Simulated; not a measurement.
**Surface bands of Ge(111)-(1x1)-Au, T4 site, H below**

Wanted: the surface levels of Ge(111)-(1x1)-Au, T4 site, H below, and its levels against the vacuum.

Program: an electronic-structure code. Level of theory: plane-wave DFT, LDA, built-in PAW, in the first sound run; inputs show where later runs differ. Results are calculated unless marked as measured.

**1. Set-up**

The cell holds 12 atoms: 1 H, 10 Ge and 1 Au. Its edges and angles: a = 4.002 Å, b = 4.002 Å, c = 34.988 Å, α = 90.0°, β = 90.0°, γ = 120.0°. Vacuum lies along c.

**2. Relaxing the slab**

The structure is relaxed first, because levels and dipoles at a surface follow the positions of the outer atoms.

Input file input.yaml:

```yaml
crystal:
  lattice:
    - [4.00222438, 0.0, 0.0]
    - [-2.00111219, 3.46602799, 0.0]
    - [0.0, 0.0, 34.9881607254]
  atoms:
    - { symbol: H, position: [0.0, 0.0, 0.257229869] }
    - { symbol: Ge, position: [0.0, 0.0, 0.3001015138] }
    - { symbol: Ge, position: [0.66666667, 0.33333333, 0.3234508587] }
    - { symbol: Ge, position: [0.66666667, 0.33333333, 0.3934988933] }
    - { symbol: Ge, position: [0.33333333, 0.66666667, 0.4168482382] }
    - { symbol: Ge, position: [0.33333333, 0.66666667, 0.4868962727] }
    - { symbol: Ge, position: [0.0, 0.0, 0.5102456176] }
    - { symbol: Ge, position: [0.0, 0.0, 0.5802936522] }
    - { symbol: Ge, position: [0.66666667, 0.33333333, 0.6036429971] }
    - { symbol: Ge, position: [0.66666667, 0.33333333, 0.6736910316] }
    - { symbol: Ge, position: [0.33333333, 0.66666667, 0.6970403765] }
    - { symbol: Au, position: [0.66666667, 0.33333333, 0.742770131] }
kpoints:
  mp_grid: { grid: [12, 12, 1] }
hamiltonian:
  xc: lda
scf:
  occupations: { method: fermi_dirac, width: 0.1 }
  convergence: { dr2_threshold: 1.0e-08 }
efield:
  axis: 3
  dipole_correction: true
  ramp_position: 0.97
  ramp_width: 0.06
relax:
  f_tol: 0.01
  max_steps: 60
  constraints: [{ sites: [1, 2, 3, 4] }]
output:
  write_potential: true
  write_density: true
  volumetric_format: npy
```

Launch:

```console
$ dft run input.yaml --threads 4 --pin off --max-ram 12288MiB --backend cpu --events-out ev --progress --plain --runs-dir out
```

Numbers of over 12 decimals in the logs are rounded to 6 here.

Log:

```text
Engine: dft, aarch64-unknown-linux-gnu
Pseudopotentials: kind: paw
Pseudopotential: H, paw, valence charge 1, recommended cutoff 420 eV (normal), H.paw
Pseudopotential: Ge, paw, valence charge 14, recommended cutoff 420 eV (normal), Ge.paw
Pseudopotential: Au, paw, valence charge 19, recommended cutoff 420 eV (normal), Au.paw
Functional definition: SPW92
  exchange = slater_x
  correlation = pw_c
Crystal: 12 atoms, lattice volume = 485.350 Å³
Basis set: ecut = 420 eV, 9549 PW (Γ)
Bands: 96, of which v1, the nominal top of the filled ones, is band 80 counted from 1 (79 counted from 0)
Symmetry: 6 space group operations
Space group: P3m1 (ITA 156), of the structure as read, at distance tolerance 7.9e-5 Å
k-points: 19 of 144 (time reversal used)
Non-local potential: H, projectors of the file, l = 0: 2, l = 1: 1
Non-local potential: Ge, projectors of the file, l = 0: 2, l = 1: 2, l = 2: 3, l = 3: 1
Non-local potential: Au, projectors of the file, l = 0: 3, l = 1: 2, l = 2: 2, l = 3: 1
PAW form: soft (Blöchl's): semilocal exchange-correlation on the pseudo side does not see the compensation charge
PAW frozen core: Ge, regenerated for the run's functional, and the local potential with it (the file was generated under x = pbe(κ = 0.804, μ = 0.219515), c = pbe(β = 0.066725))
PAW frozen core: Au, regenerated for the run's functional, and the local potential with it (the file was generated under x = pbe(κ = 0.804, μ = 0.219515), c = pbe(β = 0.066725))
PAW one-centre angular grid: H, 110 points (default); XC on 64 Gauss nodes
PAW one-centre angular grid: Ge, 590 points (default); XC on 64 Gauss nodes
PAW one-centre angular grid: Au, 590 points (default); XC on 64 Gauss nodes
Initial density: superposition of atomic densities (neutral atoms: chi_scale 0, normalization atom), corrected by the library's trained network
Initial wavefunctions: pseudopotential atomic-orbital guess
Functional: x = slater, c = lda
SCF iter   1: F=—  HF=-55035.039867 eV  |F-HF|=—  |Δ(HF+E_count)|=         —  Δρ=4.38e-3  dr2=7.73e-2  ethr=1.77e-3  p=-0.050 e·Å  D=-1.85e-2 V/Å  ΔV_dip=0.65 eV  dr2_dipole=2.71e-3  V_vac-E_F(+/−)=5.21/4.56 eV  ⟨swp⟩=6.5  Hψ=6784  notcnv=0  defer=19
efield: sawtooth ramp at fractional position 0.9700 (set: `efield.ramp_position`, or a place that a band, a saddle search or an elastic batch's reference lends), width 0.0600; the density the first Hamiltonian is built on has a dipole p = -0.050 e·Å; the dipole correction subtracts the counter field D = -1.85e-2 V/Å, which shifts the + side's vacuum level by +0.65 eV against the − side's; the planar-averaged density in the ramp window peaks in size at 1.9e-5 e/Å³
preconditioner: auto → LDOS  [metal: Δε(μ)=0.131 eV  Ē_g=21.244 eV  σ=0.100 eV  W_gap=0.31  n_scr=114 (ndim 8)  ℏωp=20.8 eV  f_vac=0.468  D(μ)=1.30/eV (n_scr^D=6)  β→1.0]
SCF iter   2: F=—  HF=-55035.042490 eV  |F-HF|=—  |Δ(HF+E_count)|=   2.62e-3  Δρ=2.61e-3  dr2=7.81e-2  ethr=4.83e-5  p=-0.080 e·Å  D=-2.98e-2 V/Å  ΔV_dip=1.04 eV  dr2_dipole=4.16e-3  V_vac-E_F(+/−)=5.25/4.21 eV  ⟨swp⟩=2.1  Hψ=3845  notcnv=0  defer=66
SCF iter   3: F=—  HF=-55035.025692 eV  |F-HF|=—  |Δ(HF+E_count)|=   1.68e-2  Δρ=9.19e-4  dr2=2.27e-2  ethr=4.83e-5  p=-0.059 e·Å  D=-2.19e-2 V/Å  ΔV_dip=0.77 eV  dr2_dipole=2.18e-4  V_vac-E_F(+/−)=5.22/4.45 eV  ⟨swp⟩=2.1  Hψ=3488  notcnv=0  defer=66
SCF iter   4: F=—  HF=-55035.021250 eV  |F-HF|=—  |Δ(HF+E_count)|=   4.44e-3  Δρ=3.16e-4  dr2=2.43e-3  ethr=1.42e-5  p=-0.070 e·Å  D=-2.60e-2 V/Å  ΔV_dip=0.91 eV  dr2_dipole=2.52e-4  V_vac-E_F(+/−)=5.23/4.32 eV  ⟨swp⟩=2.0  Hψ=2123  notcnv=0  defer=66
SCF iter   5: F=—  HF=-55035.020765 eV  |F-HF|=—  |Δ(HF+E_count)|=   4.84e-4  Δρ=9.07e-5  dr2=2.52e-4  ethr=1.52e-6  p=-0.066 e·Å  D=-2.45e-2 V/Å  ΔV_dip=0.86 eV  dr2_dipole=1.02e-5  V_vac-E_F(+/−)=5.24/4.38 eV  ⟨swp⟩=2.1  Hψ=2160  notcnv=0  defer=66
SCF iter   6: F=—  HF=-55035.020731 eV  |F-HF|=—  |Δ(HF+E_count)|=   3.50e-5  Δρ=2.73e-5  dr2=4.59e-6  ethr=1.58e-7  p=-0.067 e·Å  D=-2.51e-2 V/Å  ΔV_dip=0.88 eV  dr2_dipole=8.86e-7  V_vac-E_F(+/−)=5.24/4.36 eV  ⟨swp⟩=2.1  Hψ=2134  notcnv=0  defer=66
SCF iter   7: F=—  HF=-55035.020800 eV  |F-HF|=—  |Δ(HF+E_count)|=   6.99e-5  Δρ=1.17e-5  dr2=7.29e-7  ethr=2.87e-9  p=-0.067 e·Å  D=-2.51e-2 V/Å  ΔV_dip=0.88 eV  dr2_dipole=5.85e-8  V_vac-E_F(+/−)=5.24/4.36 eV  ⟨swp⟩=2.2  Hψ=3113  notcnv=0  defer=52
SCF iter   8: F=—  HF=-55035.020801 eV  |F-HF|=—  |Δ(HF+E_count)|=   4.01e-7  Δρ=3.81e-6  dr2=9.56e-8  ethr=4.55e-10  p=-0.067 e·Å  D=-2.51e-2 V/Å  ΔV_dip=0.88 eV  dr2_dipole=5.03e-9  V_vac-E_F(+/−)=5.24/4.36 eV  ⟨swp⟩=2.0  Hψ=2083  notcnv=0  defer=52
SCF iter   9: F=-55035.020801 eV  HF=-55035.020801 eV  |F-HF|=4.19e-9  |Δ(HF+E_count)|=   4.05e-8  Δρ=9.89e-7  dr2=9.65e-9  ethr=6.25e-12  p=-0.067 e·Å  D=-2.51e-2 V/Å  ΔV_dip=0.88 eV  dr2_dipole=1.43e-9  V_vac-E_F(+/−)=5.24/4.36 eV  ⟨swp⟩=6.6  Hψ=11794  notcnv=0
SCF 1 converged in 9 iterations: F = -55035.020801 eV  dr2 = 9.65e-9
  greatest PAW one-centre occupation: 1.002 electrons in one spin orbital (limit 2), on the Au atom at site 11 (counted from 0), in its partial waves of l = 0
relax step   1: F+E_penalty+E_count = -55035.02080082 eV  Δ(F+E_penalty+E_count) = +0.000e0 eV  max|allowed force component| = 1.259e0 eV/Å  Δτ_max = 0.0000 Å  (9 SCF iters, accepted)
Initial density: handed on by an earlier stage of this run
Initial wavefunctions: those handed on with the density
iter 1 solved again at ethr=2.19e-5 eV; its pass at ethr=3.10e-3 eV (dr2=3.51e-2 eV) is discarded
SCF iter   1: F=—  HF=-55035.186023 eV  |F-HF|=—  |Δ(HF+E_count)|=         —  Δρ=2.73e-3  dr2=3.13e-2  ethr=2.19e-5  p=-0.067 e·Å  D=-2.51e-2 V/Å  ΔV_dip=0.88 eV  dr2_dipole=1.75e-4  V_vac-E_F(+/−)=5.22/4.34 eV  ⟨swp⟩=2.1  Hψ=5925  notcnv=0  defer=61
efield: sawtooth ramp at fractional position 0.9700 (set: `efield.ramp_position`, or a place that a band, a saddle search or an elastic batch's reference lends), width 0.0600; the density the first Hamiltonian is built on has a dipole p = -0.067 e·Å; the dipole correction subtracts the counter field D = -2.51e-2 V/Å, which shifts the + side's vacuum level by +0.88 eV against the − side's; the planar-averaged density in the ramp window peaks in size at 1.1e-5 e/Å³
preconditioner: auto → LDOS  [metal: Δε(μ)=0.071 eV  Ē_g=21.242 eV  σ=0.100 eV  W_gap=0.18  n_scr=114 (ndim 8)  ℏωp=20.8 eV  f_vac=0.465  D(μ)=1.87/eV (n_scr^D=8)  β→1.0]
[...]
SCF 3 converged in 10 iterations: F = -55035.251950 eV  dr2 = 1.62e-9
relax step   3: F+E_penalty+E_count = -55035.25195001 eV  Δ(F+E_penalty+E_count) = -7.075e-2 eV  max|allowed force component| = 1.689e-1 eV/Å  Δτ_max = 0.1925 Å  (10 SCF iters, accepted)
[...]
relax step   4: F+E_penalty+E_count = -55035.26520720 eV  Δ(F+E_penalty+E_count) = -1.326e-2 eV  max|allowed force component| = 4.062e-2 eV/Å  Δτ_max = 0.1181 Å  (9 SCF iters, accepted)
[...]
relax step   5: F+E_penalty+E_count = -55035.26600657 eV  Δ(F+E_penalty+E_count) = -7.994e-4 eV  max|allowed force component| = 1.356e-2 eV/Å  Δτ_max = 0.0380 Å  (8 SCF iters, accepted)
SCF iter   1: F=—  HF=-55035.266027 eV  |F-HF|=—  |Δ(HF+E_count)|=         —  Δρ=2.30e-4  dr2=1.99e-4  ethr=1.60e-6  p=-0.059 e·Å  D=-2.19e-2 V/Å  ΔV_dip=0.77 eV  dr2_dipole=5.80e-6  V_vac-E_F(+/−)=5.20/4.44 eV  ⟨swp⟩=2.8  Hψ=3018  notcnv=0  defer=62
efield: sawtooth ramp at fractional position 0.9700 (set: `efield.ramp_position`, or a place that a band, a saddle search or an elastic batch's reference lends), width 0.0600; the density the first Hamiltonian is built on has a dipole p = -0.059 e·Å; the dipole correction subtracts the counter field D = -2.19e-2 V/Å, which shifts the + side's vacuum level by +0.77 eV against the − side's; the planar-averaged density in the ramp window peaks in size at 1.6e-5 e/Å³
preconditioner: auto → LDOS  [metal: Δε(μ)=0.068 eV  Ē_g=21.203 eV  σ=0.100 eV  W_gap=0.17  n_scr=114 (ndim 8)  ℏωp=20.8 eV  f_vac=0.461  D(μ)=2.53/eV (n_scr^D=10)  β→1.0]
SCF iter   2: F=—  HF=-55035.266000 eV  |F-HF|=—  |Δ(HF+E_count)|=   2.74e-5  Δρ=7.69e-5  dr2=1.10e-4  ethr=1.24e-7  p=-0.058 e·Å  D=-2.18e-2 V/Å  ΔV_dip=0.76 eV  dr2_dipole=7.70e-7  V_vac-E_F(+/−)=5.20/4.44 eV  ⟨swp⟩=2.2  Hψ=3620  notcnv=0  defer=62
SCF iter   3: F=—  HF=-55035.265995 eV  |F-HF|=—  |Δ(HF+E_count)|=   4.88e-6  Δρ=3.39e-5  dr2=1.26e-5  ethr=6.90e-8  p=-0.059 e·Å  D=-2.19e-2 V/Å  ΔV_dip=0.77 eV  dr2_dipole=4.06e-7  V_vac-E_F(+/−)=5.21/4.44 eV  ⟨swp⟩=2.0  Hψ=3267  notcnv=0  defer=62
SCF iter   4: F=—  HF=-55035.266064 eV  |F-HF|=—  |Δ(HF+E_count)|=   6.85e-5  Δρ=1.17e-5  dr2=2.30e-6  ethr=7.88e-9  p=-0.059 e·Å  D=-2.18e-2 V/Å  ΔV_dip=0.76 eV  dr2_dipole=3.44e-7  V_vac-E_F(+/−)=5.21/4.44 eV  ⟨swp⟩=2.0  Hψ=3282  notcnv=0  defer=62
SCF iter   5: F=—  HF=-55035.266063 eV  |F-HF|=—  |Δ(HF+E_count)|=   2.19e-7  Δρ=4.06e-6  dr2=2.62e-7  ethr=1.44e-9  p=-0.059 e·Å  D=-2.19e-2 V/Å  ΔV_dip=0.76 eV  dr2_dipole=1.22e-8  V_vac-E_F(+/−)=5.21/4.44 eV  ⟨swp⟩=2.0  Hψ=2154  notcnv=0  defer=62
SCF iter   6: F=—  HF=-55035.266063 eV  |F-HF|=—  |Δ(HF+E_count)|=   1.87e-8  Δρ=1.76e-6  dr2=6.05e-8  ethr=1.64e-10  p=-0.059 e·Å  D=-2.19e-2 V/Å  ΔV_dip=0.77 eV  dr2_dipole=4.19e-10  V_vac-E_F(+/−)=5.21/4.44 eV  ⟨swp⟩=2.1  Hψ=2229  notcnv=0  defer=62
SCF iter   7: F=-55035.266063 eV  HF=-55035.266063 eV  |F-HF|=7.73e-9  |Δ(HF+E_count)|=   4.66e-9  Δρ=6.49e-7  dr2=9.22e-9  ethr=6.25e-12  p=-0.059 e·Å  D=-2.19e-2 V/Å  ΔV_dip=0.76 eV  dr2_dipole=2.79e-9  V_vac-E_F(+/−)=5.21/4.44 eV  ⟨swp⟩=7.1  Hψ=11002  notcnv=0
SCF 6 converged in 7 iterations: F = -55035.266063 eV  dr2 = 9.22e-9
relax step   6: F+E_penalty+E_count = -55035.26606344 eV  Δ(F+E_penalty+E_count) = -5.686e-5 eV  max|allowed force component| = 8.129e-3 eV/Å  Δτ_max = 0.0117 Å  (7 SCF iters, accepted)
NSCF: frozen V_eff on 19 k-points
the band table was solved once a step of the walk had ended and its energy, with any forces and stress, was formed, with the checks that follow a solve (8423 applications of the Hamiltonian). They found nothing against the state; the energy, forces and stress were not computed again (output.eigenvalues in the input reference)
WARN: The output density's exchange-correlation potential varies sharply where the density is thin. Do not read a vacuum level from v_tot or v_xc, or from such a field of the output density. On a cell that repeats whose density bears no net charge and no dipole along the vacuum's axis use v_es (v_loc + v_h of the components); under efield.dipole_correction with no amplitude use v_es + v_field, which holds any externa [...]
SCF converged after 7 iterations
Free energy (F): -55035.266063 eV
Harris-Foulkes:  -55035.266063 eV  (|F-HF|=7.73e-9)
Internal energy: -55035.185359 eV  (E = F + TS)
E sigma→0 (E₀):  -55035.225711 eV
Entropy (-TS):   -0.080704 eV (-6.725 meV/atom)
Fermi energy:    2.124057 eV
Dipole field:    D = -0.021907 V/Å  (p = -0.058760 e·Å, saw-weighted, corrected)
Work function:   Φ+ = 5.2074 eV   Φ− = 4.4410 eV
Levels:          The Fermi level and band energies are counted from a zero that moves with the ramp; work functions are not
--- Per-component energies (eV) ---
  E_band       = -2939.829666
  E_kinetic    = 1735.230379
  E_local      = -249272.900489  (includes V_loc(G=0)·N_el)
  E_nonlocal   = 4295.580896
  E_hartree    = 122383.420328
  E_xc         = -984.918611
  E_vxc        = -934.265606  (∫ρ·V_xc dr)
  E_paw        = -28834.699762  (= ΣΔE_a)
  E_vpaw       = -3533.662724  (= ΣTr[D̂ρ^β])
  E_aug_tail   = 0.003181  (compensation charges beyond the density's cutoff)
  E_efield     = 0.000644  (sawtooth field / dipole correction)
  E_vefield    = 3.363849  (∫n·V_field dr)
  E_ewald      = 95623.492094
  E_core_change = 19.605980  (= ΣΔE_core)
  E_smearing   = -0.080704  (= −TS)
  E_closure    = 0.000000  (closes the sum)
  Σ components = -55035.266063   (vs F -55035.266063, Δ=0.00e0)
--- Forces (eV/Å), atoms counted from 1 ---
  atom   1  H      0.00000000    -0.00000000    -0.00009866
  atom   2  Ge     0.00000000     0.00000000     0.36716797
  atom   3  Ge     0.00000000    -0.00000000    -0.13707222
  atom   4  Ge    -0.00000000     0.00000000    -0.12607883
  atom   5  Ge    -0.00000000    -0.00000000    -0.10008066
  atom   6  Ge     0.00000000     0.00000000    -0.00221724
  atom   7  Ge    -0.00000000    -0.00000000     0.00035828
  atom   8  Ge     0.00000000     0.00000000     0.00110573
  atom   9  Ge    -0.00000000    -0.00000000    -0.00812934
  atom  10  Ge     0.00000000     0.00000000     0.00728197
  atom  11  Ge     0.00000000    -0.00000000     0.00085930
  atom  12  Au    -0.00000000    -0.00000000    -0.00288910
  max |Σ_I F_I| component: 2.07e-4 eV/Å
--- Band table (eV; the first three rows and the last of 19) ---
  k-point 0: bands = [... 76 lower, 2.0604, 2.0604, 2.2231, 2.3715, 2.6613, 2.9871, 3.0458, 3.0458, ... 12 higher]
  k-point 1: bands = [... 76 lower, 1.5113, 1.9346, 2.1609, 2.9067, 3.1105, 3.1372, 3.4118, 3.6338, ... 12 higher]
  k-point 2: bands = [... 76 lower, 1.1656, 1.6143, 1.6643, 2.5786, 3.0826, 3.7940, 3.8417, 3.9612, ... 12 higher]
  k-point 18: bands = [... 76 lower, -0.3475, -0.3185, 0.2341, 1.4809, 2.0409, 3.4069, 4.1371, 4.2806, ... 12 higher]
--- Relaxed structure (6 steps of the walk, 6 accepted, 0 SCFs on fresh bases) ---
  F+E_penalty+E_count = -55035.26606344 eV   max|allowed force component| = 8.129e-3 eV/Å
  atoms:
    - { symbol: H, position: [-4.8430535530173805e-17, 2.7243374540460906e-17, 0.255859] }
    - { symbol: Ge, position: [-4.7287276706707395e-17, 2.775557561562891e-17, 0.3001015138] }
    - { symbol: Ge, position: [0.666667, 0.333333, 0.3234508587] }
    - { symbol: Ge, position: [0.666667, 0.333333, 0.393499] }
    - { symbol: Ge, position: [0.333333, 0.666667, 0.416848] }
    - { symbol: Ge, position: [0.333333, 0.666667, 0.486448] }
    - { symbol: Ge, position: [-4.794303307275416e-17, 2.7461784648226605e-17, 0.509459] }
    - { symbol: Ge, position: [-4.822154793172251e-17, 2.7337004845713192e-17, 0.579173] }
    - { symbol: Ge, position: [0.666667, 0.333333, 0.602319] }
    - { symbol: Ge, position: [0.666667, 0.333333, 0.673286] }
    - { symbol: Ge, position: [0.333333, 0.666667, 0.710905] }
    - { symbol: Au, position: [0.666667, 0.333333, 0.747063] }
```

Wall time 2.6 min (4 threads of Arm Neoverse V1, shared host); peak memory 1.5 GiB.

The steps of the relaxation:

```tsv
step	energy less that of the first step (eV)	largest force component (eV/Å)
1	0.0000	1.2592
2	-0.1604	0.6180
3	-0.2311	0.1689
4	-0.2444	0.0406
5	-0.2452	0.0136
6	-0.2453	0.0081
```

Forces are held to the 6 operations that the run works with; a distortion that breaks them can't arise in this run.

The atoms that moved most (Å):

```tsv
atom	dx	dy	dz	length
Ge11	0.000	0.000	0.485	0.485
Au12	0.000	0.000	0.150	0.150
H1	0.000	0.000	-0.048	0.048
Ge9	0.000	0.000	-0.046	0.046
Ge8	0.000	0.000	-0.039	0.039
Ge7	0.000	0.000	-0.028	0.028
Ge6	0.000	0.000	-0.016	0.016
Ge10	0.000	0.000	-0.014	0.014
```

This step gave:

```yaml
energy_at_zero_smearing: -55035.2257 eV
work_function_upper_face: 5.207 eV
work_function_lower_face: 4.441 eV
dipole_along_the_normal: -0.05876 e·Å
step_between_the_vacuum_levels: 0.7665 eV
```

The relaxation took 6 steps and lowered the energy by 0.25 eV; the largest force on the free atoms ends at 0.0081 eV/Å.

The work function of the upper face is 5.21 eV.

(Continued in part 2 of 3.)

[Logs are printed without paths, hosts, clocks, repeated set-up lines and the standing remarks that a program may print on its own settings, such as how far it seeks lower states.]

[Hosts, paths, dates, database ids (printed as entryN), source tags and the programs' standing remarks are cut or masked in the printed files.]

[Maps of the electrostatic potential energy from the program leave out the sawtooth potential of an applied field or a dipole correction, so their vacuum need not be flat; planar profiles and work functions include it.]
